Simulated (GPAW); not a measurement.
# BeS (honeycomb monolayer): G0W0 on several meshes in GPAW

Aim: the GW shift of BeS (honeycomb monolayer) against the k mesh.

Program: GPAW 26.7.0. Level of theory: LDA and many-body steps on it, plane waves. Results are calculated unless marked as measured.

## 1. The starting structure

The cell holds 2 atoms: 1 Be and 1 S. Cell: a = 3.418 Å, b = 3.418 Å, c = 11.400 Å, α = 90.0°, β = 90.0°, γ = 120.0°. Vacuum lies along c.

Structure file:

```
Be S
1.0
     3.41791    0.00000    0.00000
    -1.70895    2.95999    0.00000
     0.00000    0.00000   11.40000
Be S
1 1
Direct
  0.33333 0.66667 0.49976
  0.66667 0.33333 0.50024
```

The structure was relaxed with LDA. The runs that relaxed it are not among those shown.

## 2. Empty states on the mesh, 12×12×1 mesh, 271 bands

This step: GPAW 26.7.0; DFT, LDA, plane waves, PAW.

The sums over transitions need many empty states on a uniform mesh; this step solves for them.

run.py

```python
import json
import numpy as np
from gpaw.mpi import world
from gpaw import GPAW

calc = GPAW('gs.gpw').fixed_density(kpts={'size': (12, 12, 1), 'gamma': True},
    nbands=316,
    convergence={'bands': 271},
    txt='nscf.txt')
calc.write('full.gpw', mode='all')
res = {}
kpts = calc.get_ibz_k_points()
res['kpts'] = kpts
res['eigenvalues'] = [calc.get_eigenvalues(kpt=k) for k in range(len(kpts))]
res['n_electrons'] = calc.get_number_of_electrons()

if world.rank == 0:
    with open('result.json', 'w') as f:
        json.dump(res, f, default=lambda x: x.tolist())
```

The run is started by

```console
$ mpirun -n 4 gpaw python run.py
```

Numbers of over 12 decimals in the logs are rounded to 6 here.

The program printed:

```text
Diagonalizing LCAO Hamiltonian
Converting LCAO to pw mode
convergence criteria:
- Maximum integral of absolute [eigenst]ate change: 4e-08 eV^2 / valence electron
maximum number of iterations: 100

SCF iterations
|iter     |     time |      energy | eigst |  dens |
|iter:   1|  |             | +5.21 |       |
|iter:   2|  |             | +4.04 |       |
|iter:   3|  |             | +2.93 |       |
[...]
|iter:  16|  |             | -6.93 |       |
|iter:  17|  |             | -7.26 |       |
|iter:  18|  |             | -7.55c|       |
SCF steps: 18
  __  _  _
 | _ |_)|_||  |
 |__||  | ||/\| - 26.7.0

Input parameters:
  mode=PW(ecut=600.0),
  convergence={'bands': 271},
  gpts=array([20, 20, 70]),
  kpts=MonkhorstPack(size=(12, 12, 1), gamma=True),
  maxiter=100,
  nbands=316,
  occupations=Occupations(name='fermi-dirac', width=0.001, fixmagmom=False),
  parallel={},
  xc=XC(name='LDA')
# Writing to full.gpw (mode='all')
  [... matrices ...]

timing:  # [seconds]
  Total: 0.128  # ━━━━━━━━━━━━━━━━━━━━━━━━━━━━━━━━━━━━━━━━━━━━━━━━━━━━━━━━━━━
```

The job ended after 4.3 min (4 MPI ranks of Arm Neoverse V1, shared host; peak memory 1.4 GiB; 17 min of CPU time).

Numbers from this step:

```yaml
gap: 4.290 eV
k_of_the_valence_top: 0.3333, 0.3333, 0
k_of_the_conduction_bottom: 0.5, 0.5, 0
least_direct_gap: 4.437 eV
k_points_computed: 19
lowest_point_of_the_top_converged_band_above_the_valence_top: 101.6353 eV
```

On this mesh the gap is 4.290 eV.

## 3. 12×12×1

G0W0 replaces the xc potential by the self-energy, built once from these orbitals. Only a window of levels is corrected, while the sums run over the empty bands that the input names.

This step: G0W0 on LDA, plane waves, PAW.

run.py

```python
import json
import numpy as np
from gpaw.mpi import world
from gpaw.response.g0w0 import G0W0

gw = G0W0('full.gpw',
    filename='gw',
    kpts=[0, 9, 18],
    bands=(2, 6),
    ecut=60,
    nbands=121,
    truncation='2D',
    integrate_gamma='sphere',
    q0_correction=True,
    frequencies={'type': 'nonlinear', 'domega0': 0.15, 'omega2': 15.0},
    eta=0.1,
    nblocksmax=True)
gw.calculate()
res = {mode: {k: v for k, v in r.items() if k != 'sigma_eskwn'}
       for mode, r in gw.all_results.items()}

if world.rank == 0:
    with open('result.json', 'w') as f:
        json.dump(res, f, default=lambda x: x.tolist())
```

The run is started by

```console
$ mpirun -n 4 gpaw python run.py
```

The program printed:

```text
Using integrator: PointIntegrator
NonLinearFrequencyDescriptor(from 0.000 to 75.270 eV, 164 points)
Nonperiodic BCs:  [False False  True]
Using integrator: PointIntegrator
NonLinearFrequencyDescriptor(from 0.000 to 75.270 eV, 164 points)
Nonperiodic BCs:  [False False  True]
Applying analytical 2D correction to W:
    Evaluating Gamma point contribution to W on a 11x11x1 grid
  ___  _ _ _
 |   || | | |
 | | || | | |
 |__ ||_____|
 |___|

BZ k-points: Symmetries present (total): 6

  [... matrices ...]
144 k-points: 12 x 12 x 1 Monkhorst-Pack grid + [1/24,1/24,0.000000]
19 k-points in the irreducible part of the Brillouin zone
       k-points in crystal coordinates                weights
   0:    -0.00000000   -0.00000000    0.00000000          1/144
   1:     0.08333333   -0.00000000    0.00000000          6/144
   2:     0.16666667   -0.08333333    0.00000000          6/144
   3:     0.16666667   -0.00000000    0.00000000          6/144
   4:     0.25000000   -0.08333333    0.00000000         12/144
   5:     0.25000000   -0.00000000    0.00000000          6/144
   6:     0.33333333   -0.16666667    0.00000000          6/144
   7:     0.33333333   -0.08333333    0.00000000         12/144
   8:     0.33333333   -0.00000000    0.00000000          6/144
   9:     0.33333333    0.33333333    0.00000000          2/144
          ...
  18:     0.50000000    0.50000000    0.00000000          3/144

Distributing spins, k-points and bands (1 x 3 x 4) over 1 process
Number of blocks: 4

Quasi particle states:
k-points (IBZ indices): [0, 9, 18]
Band range: (2, 6)
  [... matrices ...]
Computational parameters:
Plane wave cut-off: 60 eV
Number of bands: 121
Coulomb cutoff: 2D
Broadening: 0.1 eV

fxc modes: GW
Kernel: RPA
Using full-frequency real axis integration
Summing all q:

Calculating screened Coulomb potential
2D Coulomb truncation
NonLinearFrequencyDescriptor(from 0.000 to 75.270 eV, 164 points)
Removing empty qpoint cache files...

Calculating chi0 body with:
    Ground state adapter containing:
    Number of spins: 1
    Number of kpoints: 144
    Number of irreducible kpoints: 19
    Number of completely occupied states: 4
    Number of partially occupied states: 4
    Occupied states memory: 1.708984375 M / cpu

    Linear response parametrization:
    q_c: [-2.0816681711721685e-17, -2.0816681711721685e-17, 0.0]
    Number of frequency points: 164
    Planewave cutoff: 60.0
    Number of bands: 121
    Number of planewaves: 123
    Broadening (eta): 0.1
    comm.size: 4
    kncomm.size: 1
    blockcomm.size: 4

    Memory estimate of potentially large arrays:
        chi0_wGG: 9.464859 M / cpu
Integrating chi0 body.

Symmetries of q_c:
    Direct symmetries (Uq -> q): 6
    Indirect symmetries (TUq -> q): 6
In total 12 allowed symmetries.

  [... matrices ...]
19 groups of equivalent kpoints. 86.805556% reduction.

Integral kind: spectral function
Integrating chi0 head and wings.

Symmetries of q_c:
    Direct symmetries (Uq -> q): 6
    Indirect symmetries (TUq -> q): 6
In total 12 allowed symmetries.

  [... matrices ...]
19 groups of equivalent kpoints. 86.805556% reduction.

Integral kind: spectral function wings

Calculating chi0 body with:
    Ground state adapter containing:
    Number of spins: 1
    Number of kpoints: 144
    Number of irreducible kpoints: 19
    Number of completely occupied states: 4
    Number of partially occupied states: 4
[... the further q-points ...]

Results:
f:      Occupation numbers
eps:     KS-eigenvalues [eV]
vxc:     KS vxc [eV]
exx:     Exact exchange [eV]
sigma:   Self-energies [eV]
dsigma:  Self-energy derivatives
Z:       Renormalization factors
qp:      QP-energies [eV]

k-point 0 (0): (-0.000, -0.000, 0.000)                GW
band       f     eps     vxc     exx   sigma  dsigma       Z      qp
                                                                   GW
   2   1.000  -4.523 -15.789 -18.742   1.550  -0.258   0.795  -5.639
   3   1.000  -4.523 -15.789 -18.742   1.550  -0.258   0.795  -5.639
   4   0.000   0.946  -5.631  -2.574  -1.973  -0.149   0.870   1.889
   5   0.000   2.517 -11.902  -6.302  -3.101  -0.242   0.805   4.528

k-point 1 (9): (0.333, 0.333, 0.000)                GW
band       f     eps     vxc     exx   sigma  dsigma       Z      qp
                                                                   GW
   2   1.000  -7.713 -14.027 -18.535   2.444  -0.330   0.752  -9.264
   3   1.000  -3.996 -14.381 -17.422   1.419  -0.272   0.786  -5.271
[...]
k-point 2 (18): (0.500, 0.500, 0.000)                GW
band       f     eps     vxc     exx   sigma  dsigma       Z      qp
                                                                   GW
[...]
3   1.000  -4.321 -13.883 -17.029   1.468  -0.275   0.784  -5.637
   4   0.000   0.294  -8.637  -4.121  -2.746  -0.219   0.821   1.747
   5   0.000   1.424 -11.273  -6.255  -2.968  -0.226   0.816   3.096
```

The job ended after 3.7 min (4 MPI ranks; peak memory 1.7 GiB; 15 min of CPU time).

This step gave:

* G0W0 gap on the points computed: 7.018 eV
* least direct G0W0 gap on the computed points: 7.200 eV
* Z at the valence top: 0.7862
* Z at the conduction bottom: 0.8206
* starting gap on the mesh: 4.290 eV
* k of the valence top: 0.3333, 0.3333, 0
* k of the conduction bottom: 0.5, 0.5, 0

The gap on the mesh goes from 4.29 eV to 7.02 eV, a correction of +2.73 eV.

## 4. Empty states on the mesh, 9×9×1 mesh, 131 bands

This step: DFT, LDA, plane waves, PAW.

run.py

```python
import json
import numpy as np
from gpaw.mpi import world
from gpaw import GPAW

calc = GPAW('gs.gpw').fixed_density(kpts={'size': (9, 9, 1), 'gamma': True},
    nbands=152,
    convergence={'bands': 131},
    txt='nscf.txt')
calc.write('full.gpw', mode='all')
res = {}
kpts = calc.get_ibz_k_points()
res['kpts'] = kpts
res['eigenvalues'] = [calc.get_eigenvalues(kpt=k) for k in range(len(kpts))]
res['n_electrons'] = calc.get_number_of_electrons()

if world.rank == 0:
    with open('result.json', 'w') as f:
        json.dump(res, f, default=lambda x: x.tolist())
```

The run is started by

```console
$ mpirun -n 4 gpaw python run.py
```

The program printed:

```text
Diagonalizing LCAO Hamiltonian
Converting LCAO to pw mode
convergence criteria:
- Maximum integral of absolute [eigenst]ate change: 4e-08 eV^2 / valence electron
maximum number of iterations: 100

SCF iterations
|iter     |     time |      energy | eigst |  dens |
|iter:   1|  |             | +4.81 |       |
|iter:   2|  |             | +3.56 |       |
|iter:   3|  |             | +2.46 |       |
[...]
|iter:  15|  |             | -6.93 |       |
|iter:  16|  |             | -7.31 |       |
|iter:  17|  |             | -7.58c|       |
SCF steps: 17
  __  _  _
 | _ |_)|_||  |
 |__||  | ||/\| - 26.7.0

Input parameters:
  mode=PW(ecut=600.0),
  convergence={'bands': 131},
  gpts=array([20, 20, 70]),
  kpts=MonkhorstPack(size=(9, 9, 1), gamma=True),
  maxiter=100,
  nbands=152,
  occupations=Occupations(name='fermi-dirac', width=0.001, fixmagmom=False),
  parallel={},
  xc=XC(name='LDA')
# Writing to full.gpw (mode='all')
  [... matrices ...]

timing:  # [seconds]
  Total: 0.061  # ━━━━━━━━━━━━━━━━━━━━━━━━━━━━━━━━━━━━━━━━━━━━━━━━━━━━━━━━━━━
```

It took 55 s on 4 MPI ranks; peak memory 0.94 GiB; 3.7 min of CPU time.

This step gave:

- gap: 4.341 eV
- k of the valence top: 0.3333, 0.3333, 0
- k of the conduction bottom: 0.4444, 0.4444, 0
- least direct gap: 4.437 eV
- k points computed: 12
- lowest point of the top converged band, above the valence top: 62.1720 eV

On this mesh the gap is 4.341 eV.

## 5. 9×9×1

This step: G0W0 on LDA, plane waves, PAW.

run.py

```python
import json
import numpy as np
from gpaw.mpi import world
from gpaw.response.g0w0 import G0W0

gw = G0W0('full.gpw',
    filename='gw',
    kpts=[0, 6, 11],
    bands=(2, 6),
    ecut=60,
    nbands=121,
    truncation='2D',
    integrate_gamma='sphere',
    q0_correction=True,
    frequencies={'type': 'nonlinear', 'domega0': 0.15, 'omega2': 15.0},
    eta=0.1,
    nblocksmax=True)
gw.calculate()
res = {mode: {k: v for k, v in r.items() if k != 'sigma_eskwn'}
       for mode, r in gw.all_results.items()}

if world.rank == 0:
    with open('result.json', 'w') as f:
        json.dump(res, f, default=lambda x: x.tolist())
```

The run is started by

```console
$ mpirun -n 4 gpaw python run.py
```

The program printed:

```text
Using integrator: PointIntegrator
NonLinearFrequencyDescriptor(from 0.000 to 75.270 eV, 164 points)
Nonperiodic BCs:  [False False  True]
Using integrator: PointIntegrator
NonLinearFrequencyDescriptor(from 0.000 to 75.270 eV, 164 points)
Nonperiodic BCs:  [False False  True]
Applying analytical 2D correction to W:
    Evaluating Gamma point contribution to W on a 15x15x1 grid
  ___  _ _ _
 |   || | | |
 | | || | | |
 |__ ||_____|
 |___|

BZ k-points: Symmetries present (total): 6

  [... matrices ...]
81 k-points: 9 x 9 x 1 Monkhorst-Pack grid
12 k-points in the irreducible part of the Brillouin zone
       k-points in crystal coordinates                weights
   0:     0.00000000    0.00000000    0.00000000          1/81
   1:     0.11111111    0.00000000    0.00000000          6/81
   2:     0.22222222   -0.11111111    0.00000000          6/81
[...]
9:     0.44444444    0.00000000    0.00000000          6/81
          ...
  11:     0.44444444    0.44444444    0.00000000          6/81

Distributing spins, k-points and bands (1 x 3 x 4) over 1 process
Number of blocks: 4

Quasi particle states:
k-points (IBZ indices): [0, 6, 11]
Band range: (2, 6)
  [... matrices ...]
Computational parameters:
Plane wave cut-off: 60 eV
Number of bands: 121
Coulomb cutoff: 2D
Broadening: 0.1 eV

fxc modes: GW
Kernel: RPA
Using full-frequency real axis integration
Summing all q:

Calculating screened Coulomb potential
2D Coulomb truncation
NonLinearFrequencyDescriptor(from 0.000 to 75.270 eV, 164 points)
Removing empty qpoint cache files...

Calculating chi0 body with:
    Ground state adapter containing:
    Number of spins: 1
    Number of kpoints: 81
    Number of irreducible kpoints: 12
    Number of completely occupied states: 4
[...]
Memory estimate of potentially large arrays:
        chi0_wGG: 9.464859 M / cpu
Integrating chi0 body.

Symmetries of q_c:
    Direct symmetries (Uq -> q): 6
    Indirect symmetries (TUq -> q): 6
In total 12 allowed symmetries.

  [... matrices ...]
12 groups of equivalent kpoints. 85.185185% reduction.

Integral kind: spectral function
Integrating chi0 head and wings.

Symmetries of q_c:
    Direct symmetries (Uq -> q): 6
    Indirect symmetries (TUq -> q): 6
In total 12 allowed symmetries.

  [... matrices ...]
12 groups of equivalent kpoints. 85.185185% reduction.

Integral kind: spectral function wings

Calculating chi0 body with:
    Ground state adapter containing:
    Number of spins: 1
    Number of kpoints: 81
    Number of irreducible kpoints: 12
    Number of completely occupied states: 4
    Number of partially occupied states: 4
    Occupied states memory: 1.708984375 M / cpu

[... the further q-points ...]

Results:
f:      Occupation numbers
eps:     KS-eigenvalues [eV]
vxc:     KS vxc [eV]
exx:     Exact exchange [eV]
sigma:   Self-energies [eV]
dsigma:  Self-energy derivatives
Z:       Renormalization factors
qp:      QP-energies [eV]

k-point 0 (0): (0.000, 0.000, 0.000)                GW
band       f     eps     vxc     exx   sigma  dsigma       Z      qp
                                                                   GW
   2   1.000  -4.523 -15.789 -18.743   1.536  -0.252   0.799  -5.655
   3   1.000  -4.523 -15.789 -18.743   1.536  -0.252   0.799  -5.655
   4   0.000   0.946  -5.631  -2.574  -1.974  -0.149   0.870   1.889
[...]
k-point 1 (6): (0.333, 0.333, 0.000)                GW
band       f     eps     vxc     exx   sigma  dsigma       Z      qp
                                                                   GW
[...]
k-point 2 (11): (0.444, 0.444, 0.000)                GW
band       f     eps     vxc     exx   sigma  dsigma       Z      qp
                                                                   GW
[...]
4   0.000   0.345  -8.684  -4.111  -2.774  -0.223   0.818   1.816
   5   0.000   2.124 -11.530  -6.331  -3.057  -0.235   0.810   3.859
```

The job ended after 90 s (4 MPI ranks; peak memory 1.5 GiB; 6 min of CPU time).

This step gave:

```yaml
g0w0_gap_on_the_points_computed: 7.112 eV
least_direct_g0w0_gap_on_the_computed_points: 7.244 eV
z_at_the_valence_top: 0.7928
z_at_the_conduction_bottom: 0.8179
starting_gap_on_the_mesh: 4.341 eV
k_of_the_valence_top: 0.3333, 0.3333, 0
k_of_the_conduction_bottom: 0.4444, 0.4444, 0
```

Against G0W0 in GPAW (12×12×1 mesh, 121 bands, screening to 60 eV, full frequency, Hilbert transform), the gap moves by +0.094 eV.

## 6. The runs together

Times are wall times on 4 MPI ranks of Arm Neoverse V1, shared host, good to a factor of about two.

```
    run     mesh  bands  screening cutoff (eV)  DFT gap (eV)  gap on the mesh (eV)  direct (eV)     time
12×12×1  12×12×1    121                     60         4.290                 7.018        7.200  3.7 min
  9×9×1    9×9×1    121                     60         4.341                 7.112        7.244     90 s
```

## 7. What came out

```
12×12×1      : 7.018 eV
9×9×1        : 7.112 eV
known limits : not at the basis limit
```

9×9×1: +0.094 eV against 12×12×1, +0.051 eV of it in the start. Bands and cutoff are finite, so the gap is not at the basis limit. The miss can reach some tenths of an eV and take either sign; the mesh is an error of its own. These stock PAW sets were not made for GW. In the G0W0 runs levels were corrected at 3 k points alone, so a gap called «on the mesh» is the least over those, and an edge elsewhere would be missed.

[Paths, hosts, dates, memory and timing lines, banners, echoed tables and standing remarks are left out of the program output.]

[Logs are printed without paths, hosts, clocks, repeated set-up lines and the standing remarks that a program may print on its own settings, such as how far it seeks lower states.]

[Runs of the session that timed out or met a known fault of the program may be left out.]

[Hosts, paths, dates, database ids (printed as entryN), source tags and the programs' standing remarks are cut or masked in the printed files.]
